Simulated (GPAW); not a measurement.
**1T-SnSTe monolayer: work function by functional and basis**

Aim: the work function of both faces of 1T-SnSTe monolayer, and its spread over functionals and bases.

Program: GPAW 26.7.0. Level of theory: GPAW, PAW setups; layer in a repeated cell with vacuum, relaxation of atoms and in-plane cell, in the first sound run; inputs show where later runs differ. Results are calculated unless marked as measured.

Most raw output is cut from this account.

## (1) Set-up

The cell holds 3 atoms: 1 Te, 1 Sn and 1 S. Its edges and angles: a = 3.742 Å, b = 3.742 Å, c = 18.430 Å, α = 90.0°, β = 90.0°, γ = 120.0°. Vacuum lies along c.

## (2) Relaxing the atoms

The atoms are relaxed first, since the surface dipole, and with it the work function, follows the positions of the outer layers.

Contents of run.py:

```python
import json
import numpy as np
from ase import Atoms
from ase.filters import FrechetCellFilter
from ase.optimize import BFGS
from gpaw import GPAW, PW

slab = Atoms(
    ['Te', 'Sn', 'S'],
    positions=[
        [1.87114, 1.08030, 8.00000],
        [0.00000, 0.00000, 9.53610],
        [-0.00000, 2.16060, 10.43052]],
    cell=[[3.74228, 0.0, 0.0], [-1.87114, 3.24091, 0.0], [0.0, 0.0, 18.4305]],
    pbc=[True, True, True])

slab.calc = GPAW(mode=PW(600), xc='PBE', kpts={'size': (9, 9, 1), 'gamma': True},
                 occupations={'name': 'fermi-dirac', 'width': 0.05}, nbands='200%',
                 convergence={'density': 1e-05}, maxiter=200,
                 symmetry={'tolerance': 1e-3}, txt='slab.txt')
result = {}
# The in-plane cell is free; stress needs a cell that repeats along all three vectors
path = []
opt = BFGS(FrechetCellFilter(slab, mask=[1, 1, 0, 0, 0, 1]), maxstep=0.2)
opt.attach(lambda: path.append((slab.get_potential_energy(), slab.positions.tolist(), slab.get_forces().tolist())))
result['relaxed'] = bool(opt.run(fmax=0.02, steps=45))
result['path'] = path
result['cell'] = slab.cell.tolist()
print('in-plane lattice', slab.cell.cellpar().round(4)[[0, 1, 5]])
energy = slab.get_potential_energy()
fermi = slab.calc.get_fermi_level()
v = slab.calc.get_electrostatic_potential().mean((0, 1)) - fermi
n = slab.calc.get_pseudo_density().mean((0, 1))
L = slab.cell[2, 2]
z = np.arange(len(v)) * L / len(v)
low, high = slab.positions[:, 2].min(), slab.positions[:, 2].max()
below, above = np.interp([low - 5.8, high + 5.8], z, v)
slopes = [np.interp(x, z, np.gradient(v, z)) for x in (low - 5.8, high + 5.8)]
eps = np.array([[slab.calc.get_eigenvalues(k, s) for k in range(len(slab.calc.get_ibz_k_points()))]
                for s in range(slab.calc.get_number_of_spins())]) - fermi
top, bottom = eps[eps < 0].max(), eps[eps > 0].min()
dipole = slab.get_dipole_moment()[2]
print(f'energy {energy:.4f} eV, Fermi level {fermi:.4f} eV, dipole {dipole:.5f} e A')
print(f'potential 5.8 A off the faces, from the Fermi level: lower {below:.4f} eV, upper {above:.4f} eV')
print(f'slope of the potential there: lower {slopes[0]:.5f}, upper {slopes[1]:.5f} eV/A')
print(f'nearest levels on the mesh: {top:.4f} and {bottom:.4f} eV')
print('magnetic moment', round(slab.get_magnetic_moment(), 3))
result.update(energy=energy, fermi=fermi, dipole=dipole, below=below, above=above, slopes=slopes, edges=[top, bottom],
              z=z.tolist(), v=v.tolist(), n=n.tolist(), positions=slab.positions.tolist(),
              forces=slab.get_forces(apply_constraint=False).tolist(), moments=slab.get_magnetic_moments().tolist())
json.dump(result, open('result.json', 'w'))
```

Launch:

```sh
OMP_NUM_THREADS=1 OPENBLAS_NUM_THREADS=1 python run.py
```

Elapsed: 10 min, on 1 thread of Arm Neoverse V2, shared host; peak memory 0.46 GiB.

Numbers from this step:

* dipole along the normal: -0.07194 e·Å
* levels nearest the Fermi level on the mesh: -0.2228, 0.03959 eV from the Fermi level

The electrostatic potential energy of an electron (without an applied field's), less the Fermi level, planar mean by z:

| z (Å) | electrostatic potential energy of an electron (without an applied field's), less the Fermi level, planar mean (eV) |
| --- | --- |
| 0 | 5.15 |
| 1 | 5.10 |
| 2 | 5.04 |
| 3 | 4.99 |
| 4 | 4.93 |
| 5 | 4.85 |
| 6 | 4.19 |
| 7 | -4.67 |
| 8 | -9.61 |
| 9 | -7.45 |
| 10 | -7.46 |
| 11 | -10.9 |
| 12 | 4.29 |
| 13 | 5.39 |
| 14 | 5.39 |
| 15 | 5.34 |
| 16 | 5.28 |
| 17 | 5.23 |
| 18 | 5.18 |

The pseudo valence density, planar mean by z:

z (Å), pseudo valence density, planar mean (e/Å³) and a bar:
```
      4.0       0.00 
      4.5       0.00 
      5.0       0.00 
      5.5       0.01 
      6.0       0.03 #
      6.5       0.10 ###
      7.0       0.24 #######
      7.5       0.11 ###
      8.0       0.27 #######
      8.5       0.27 #######
      9.0       0.46 #############
      9.5       1.10 ##############################
     10.0       0.46 #############
     10.5       0.36 ##########
     11.0       0.28 ########
     11.5       0.21 ######
     12.0       0.06 ##
     12.5       0.01 
     13.0       0.00 
     13.5       0.00 
     14.0       0.00 
     14.5       0.00
```

The relaxation lowered the energy of the cell by 2.70 eV (energies extrapolated to zero smearing; the optimiser's log prints free energies). The largest force left on a free atom is 0.018 eV/Å.

## (3) The slab's potential

The work function is the vacuum plateau of the electrostatic potential less the Fermi level; a dipole layer lets the two faces have plateaus of their own.

This step: GPAW, PAW setups; slab in vacuum (GPAW 26.7.0).

The cell differs from the one that the last finished run ended in (c 18.430 → 19.316 Å).

Changes to run.py since step 2:

```diff
@@ -3,4 +3,2 @@
 from ase import Atoms
-from ase.filters import FrechetCellFilter
-from ase.optimize import BFGS
 from gpaw import GPAW, PW
@@ -10,21 +8,14 @@
     positions=[
-        [1.87114, 1.08030, 8.00000],
-        [0.00000, 0.00000, 9.53610],
-        [-0.00000, 2.16060, 10.43052]],
-    cell=[[3.74228, 0.0, 0.0], [-1.87114, 3.24091, 0.0], [0.0, 0.0, 18.4305]],
-    pbc=[True, True, True])
+        [1.94155, 1.12095, 8.00000],
+        [-0.00000, 0.00000, 9.89546],
+        [-0.00000, 2.24190, 11.31573]],
+    cell=[[3.8831, -0.0, 0.0], [-1.94155, 3.36287, 0.0], [0.0, 0.0, 19.3157]],
+    pbc=[True, True, False])
 
-slab.calc = GPAW(mode=PW(600), xc='PBE', kpts={'size': (9, 9, 1), 'gamma': True},
+slab.calc = GPAW(mode=PW(400), xc='PBE', kpts={'size': (9, 9, 1), 'gamma': True},
                  occupations={'name': 'fermi-dirac', 'width': 0.05}, nbands='200%',
                  convergence={'density': 1e-05}, maxiter=200,
+                 poissonsolver={'dipolelayer': 'xy'},
                  symmetry={'tolerance': 1e-3}, txt='slab.txt')
 result = {}
-# The in-plane cell is free; stress needs a cell that repeats along all three vectors
-path = []
-opt = BFGS(FrechetCellFilter(slab, mask=[1, 1, 0, 0, 0, 1]), maxstep=0.2)
-opt.attach(lambda: path.append((slab.get_potential_energy(), slab.positions.tolist(), slab.get_forces().tolist())))
-result['relaxed'] = bool(opt.run(fmax=0.02, steps=45))
-result['path'] = path
-result['cell'] = slab.cell.tolist()
-print('in-plane lattice', slab.cell.cellpar().round(4)[[0, 1, 5]])
 energy = slab.get_potential_energy()
```

It took 25 s on 1 thread; peak memory 0.2 GiB.

This step gave:

* dipole along the normal: -0.05068 e·Å
* levels nearest the Fermi level on the mesh: -0.2230, 0.03962 eV from the Fermi level
* upper work function: 5.513 eV
* lower work function: 4.815 eV

Electrostatic potential energy of an electron (without an applied field's), less the Fermi level, planar mean against z:

| z (Å) | electrostatic potential energy of an electron (without an applied field's), less the Fermi level, planar mean (eV) |
| --- | --- |
| 0.0 | 5.16 |
| 0.5 | 4.82 |
| 1.0 | 4.82 |
| 1.5 | 4.82 |
| 2.0 | 4.82 |
| 2.5 | 4.82 |
| 3.0 | 4.82 |
| 3.5 | 4.81 |
| 4.0 | 4.81 |
| 4.5 | 4.81 |
| 5.0 | 4.80 |
| 5.5 | 4.77 |
| 6.0 | 4.61 |
| 6.5 | 3.99 |
| 7.0 | 1.52 |
| 7.5 | -6.66 |
| 8.0 | -16.2 |
| 8.5 | -7.72 |
| 9.0 | -2.74 |
| 9.5 | -9.13 |
| 10.0 | -14.0 |
| 10.5 | -6.36 |
| 11.0 | -8.18 |
| 11.5 | -9.22 |
| 12.0 | 1.29 |
| 12.5 | 4.59 |
| 13.0 | 5.32 |
| 13.5 | 5.47 |
| 14.0 | 5.50 |
| 14.5 | 5.51 |
| 15.0 | 5.51 |
| 15.5 | 5.51 |
| 16.0 | 5.51 |
| 16.5 | 5.51 |
| 17.0 | 5.51 |
| 17.5 | 5.51 |
| 18.0 | 5.51 |
| 18.5 | 5.51 |
| 19.0 | 5.45 |

Pseudo valence density, planar mean against z:

z (Å), pseudo valence density, planar mean (e/Å³) and a bar from the least value:
```
     0.00       0.00 
     0.64       0.00 
     1.29       0.00 
     1.93       0.00 
     2.58       0.00 
     3.22       0.00 
     3.86       0.00 
     4.51       0.00 
     5.37       0.00 
     6.01       0.01 
     6.65       0.05 #
     7.30       0.22 ######
     7.94       0.09 ###
     8.58       0.30 ########
     9.23       0.31 ########
     9.87       1.11 ##############################
    10.52       0.40 ###########
    11.16       0.32 #########
    11.80       0.25 #######
    12.45       0.06 ##
    13.09       0.01 
    13.74       0.00 
    14.59       0.00 
    15.24       0.00 
    15.88       0.00 
    16.53       0.00 
    17.17       0.00 
    17.81       0.00 
    18.46       0.00 
    19.10       0.00
```

The potential is flat to 1.3e-5 eV/Å where it is read, so the vacuum is wide enough.

## (4) Self-consistent run: xc = "RPBE"

The same geometry under RPBE, to see how far the functional moves the levels against the vacuum.

Changes to run.py since step 3:

```diff
@@ -14,3 +14,3 @@
 
-slab.calc = GPAW(mode=PW(400), xc='PBE', kpts={'size': (9, 9, 1), 'gamma': True},
+slab.calc = GPAW(mode=PW(400), xc='RPBE', kpts={'size': (9, 9, 1), 'gamma': True},
                  occupations={'name': 'fermi-dirac', 'width': 0.05}, nbands='200%',
```

Elapsed: 25 s, on 1 thread; peak memory 0.2 GiB.

This step gave:

- dipole along the normal: -0.05167 e·Å
- levels nearest the Fermi level on the mesh: -0.1827, 0.03356 eV from the Fermi level
- upper work function: 5.426 eV
- lower work function: 4.714 eV

The electrostatic potential energy of an electron (without an applied field's), less the Fermi level, planar mean by z:

z (Å), electrostatic potential energy of an electron (without an applied field's), less the Fermi level, planar mean (eV) and a bar from the least value:
```
      0.0        5.1 ##############################
      0.5        4.7 #############################
      1.0        4.7 #############################
      1.5        4.7 #############################
      2.0        4.7 #############################
      2.5        4.7 #############################
      3.0        4.7 #############################
      3.5        4.7 #############################
      4.0        4.7 #############################
      4.5        4.7 #############################
      5.0        4.7 #############################
      5.5        4.7 #############################
      6.0        4.5 #############################
      6.5        3.9 ############################
      7.0        1.4 ########################
      7.5       -6.8 #############
      8.0      -16.3 
      8.5       -7.8 ############
      9.0       -2.8 ###################
      9.5       -9.2 ##########
     10.0      -14.1 ###
     10.5       -6.5 ##############
     11.0       -8.3 ###########
     11.5       -9.3 ##########
     12.0        1.2 ########################
     12.5        4.5 #############################
     13.0        5.2 ##############################
     13.5        5.4 ##############################
     14.0        5.4 ##############################
     14.5        5.4 ##############################
     15.0        5.4 ##############################
     15.5        5.4 ##############################
     16.0        5.4 ##############################
     16.5        5.4 ##############################
     17.0        5.4 ##############################
     17.5        5.4 ##############################
     18.0        5.4 ##############################
     18.5        5.4 ##############################
     19.0        5.4 ##############################
```

The pseudo valence density, planar mean by z:

| z (Å) | pseudo valence density, planar mean (e/Å³) |
| --- | --- |
| 4 | 3.6e-5 |
| 5 | 5.7e-4 |
| 6 | 0.00877 |
| 7 | 0.127 |
| 8 | 0.106 |
| 9 | 0.268 |
| 10 | 1.01 |
| 11 | 0.352 |
| 12 | 0.183 |
| 13 | 0.0107 |
| 14 | 5.1e-4 |
| 15 | 2.6e-5 |

Force by atom:

| atom | x (eV/Å) | y (eV/Å) | z (eV/Å) | size |
| --- | --- | --- | --- | --- |
| Te1 | 0.000 | 0.000 | -0.160 | 0.160 |
| Sn2 | 0.000 | 0.000 | 0.003 | 0.003 |
| S3 | 0.000 | 0.000 | 0.156 | 0.156 |

The upper face's work function is 5.426 eV, against 5.513 eV in the first plane-wave PBE run at this geometry.

## (5) Self-consistent run: xc = "revPBE"

The same geometry under revPBE, to see how far the functional moves the levels against the vacuum.

Changes to run.py since step 4:

```diff
@@ -14,3 +14,3 @@
 
-slab.calc = GPAW(mode=PW(400), xc='RPBE', kpts={'size': (9, 9, 1), 'gamma': True},
+slab.calc = GPAW(mode=PW(400), xc='revPBE', kpts={'size': (9, 9, 1), 'gamma': True},
                  occupations={'name': 'fermi-dirac', 'width': 0.05}, nbands='200%',
```

Wall time 25 s (1 thread); peak memory 0.2 GiB.

Numbers from this step:

```yaml
dipole_along_the_normal: -0.05102 e·Å
levels_nearest_the_fermi_level_on_the_mesh: -0.1925, 0.03507 eV from the Fermi level
upper_work_function: 5.421 eV
lower_work_function: 4.719 eV
```

The upper face's work function is 5.421 eV, against 5.513 eV in the first plane-wave PBE run at this geometry.

## (6) Self-consistent run: xc = "LDA"

The same geometry under LDA, to see how far the functional moves the levels against the vacuum.

Changes to run.py since step 5:

```diff
@@ -14,3 +14,3 @@
 
-slab.calc = GPAW(mode=PW(400), xc='revPBE', kpts={'size': (9, 9, 1), 'gamma': True},
+slab.calc = GPAW(mode=PW(400), xc='LDA', kpts={'size': (9, 9, 1), 'gamma': True},
                  occupations={'name': 'fermi-dirac', 'width': 0.05}, nbands='200%',
```

Elapsed: 24 s, on 1 thread; peak memory 0.2 GiB.

This step gave:

```yaml
dipole_along_the_normal: -0.04806 e·Å
levels_nearest_the_fermi_level_on_the_mesh: -0.2457, 0.05474 eV from the Fermi level
upper_work_function: 5.748 eV
lower_work_function: 5.087 eV
```

The upper face's work function is 5.748 eV, against 5.513 eV in the first plane-wave PBE run at this geometry.

## (7) OptPBE vdW: xc = "optPBE-vdW"

The same geometry under optPBE-vdW, to see how far the functional moves the levels against the vacuum (the van der Waals functionals take revPBE setups).

Changes to run.py since step 6:

```diff
@@ -14,3 +14,3 @@
 
-slab.calc = GPAW(mode=PW(400), xc='LDA', kpts={'size': (9, 9, 1), 'gamma': True},
+slab.calc = GPAW(mode=PW(400), xc='optPBE-vdW', kpts={'size': (9, 9, 1), 'gamma': True},
                  occupations={'name': 'fermi-dirac', 'width': 0.05}, nbands='200%',
```

Elapsed: 34 s, on 1 thread; peak memory 0.36 GiB.

This step gave:

- dipole along the normal: -0.05255 e·Å
- levels nearest the Fermi level on the mesh: -0.2067, 0.03787 eV from the Fermi level
- lower work function: 5.024 eV

Electrostatic potential energy of an electron (without an applied field's), less the Fermi level, planar mean against z:

z (Å), electrostatic potential energy of an electron (without an applied field's), less the Fermi level, planar mean (eV) and a bar from the least value:
```
        0        5.4 ##############################
        1        5.0 #############################
        2        5.0 #############################
        3        5.0 #############################
        4        5.0 #############################
        5        5.0 #############################
        6        4.8 #############################
        7        1.6 ########################
        8      -16.2 
        9       -2.8 ##################
       10      -14.1 ###
       11       -8.1 ###########
       12        1.4 ########################
       13        5.5 ##############################
       14        5.7 ##############################
       15        5.7 ##############################
       16        5.7 ##############################
       17        5.7 ##############################
       18        5.7 ##############################
       19        5.7 ##############################
```

The upper face's work function is 5.748 eV, against 5.513 eV in the first plane-wave PBE run at this geometry.

## (8) Self-consistent run: xc = "vdW-DF2"

The same geometry under vdW-DF2, to see how far the functional moves the levels against the vacuum (the van der Waals functionals take revPBE setups).

Changes to run.py since step 7:

```diff
@@ -14,3 +14,3 @@
 
-slab.calc = GPAW(mode=PW(400), xc='optPBE-vdW', kpts={'size': (9, 9, 1), 'gamma': True},
+slab.calc = GPAW(mode=PW(400), xc='vdW-DF2', kpts={'size': (9, 9, 1), 'gamma': True},
                  occupations={'name': 'fermi-dirac', 'width': 0.05}, nbands='200%',
```

Wall time 35 s (1 thread); peak memory 0.36 GiB.

Numbers from this step:

```yaml
dipole_along_the_normal: -0.05575 e·Å
levels_nearest_the_fermi_level_on_the_mesh: -0.2353, 0.04531 eV from the Fermi level
upper_work_function: 5.933 eV
lower_work_function: 5.165 eV
```

Electrostatic potential energy of an electron (without an applied field's), less the Fermi level, planar mean against z:

| z (Å) | electrostatic potential energy of an electron (without an applied field's), less the Fermi level, planar mean (eV) |
| --- | --- |
| 0 | 5.55 |
| 1 | 5.16 |
| 2 | 5.16 |
| 3 | 5.16 |
| 4 | 5.16 |
| 5 | 5.15 |
| 6 | 4.92 |
| 7 | 1.64 |
| 8 | -16.3 |
| 9 | -2.94 |
| 10 | -14.2 |
| 11 | -8.11 |
| 12 | 1.54 |
| 13 | 5.70 |
| 14 | 5.92 |
| 15 | 5.93 |
| 16 | 5.93 |
| 17 | 5.93 |
| 18 | 5.93 |
| 19 | 5.86 |

The upper face's work function is 5.933 eV, against 5.513 eV in the first plane-wave PBE run at this geometry.

(Continued in part 2 of 2.)

[Logs are printed without paths, hosts, clocks, repeated set-up lines and the standing remarks that a program may print on its own settings, such as how far it seeks lower states.]

[Hosts, paths, dates, database ids (printed as entryN), source tags and the programs' standing remarks are cut or masked in the printed files.]
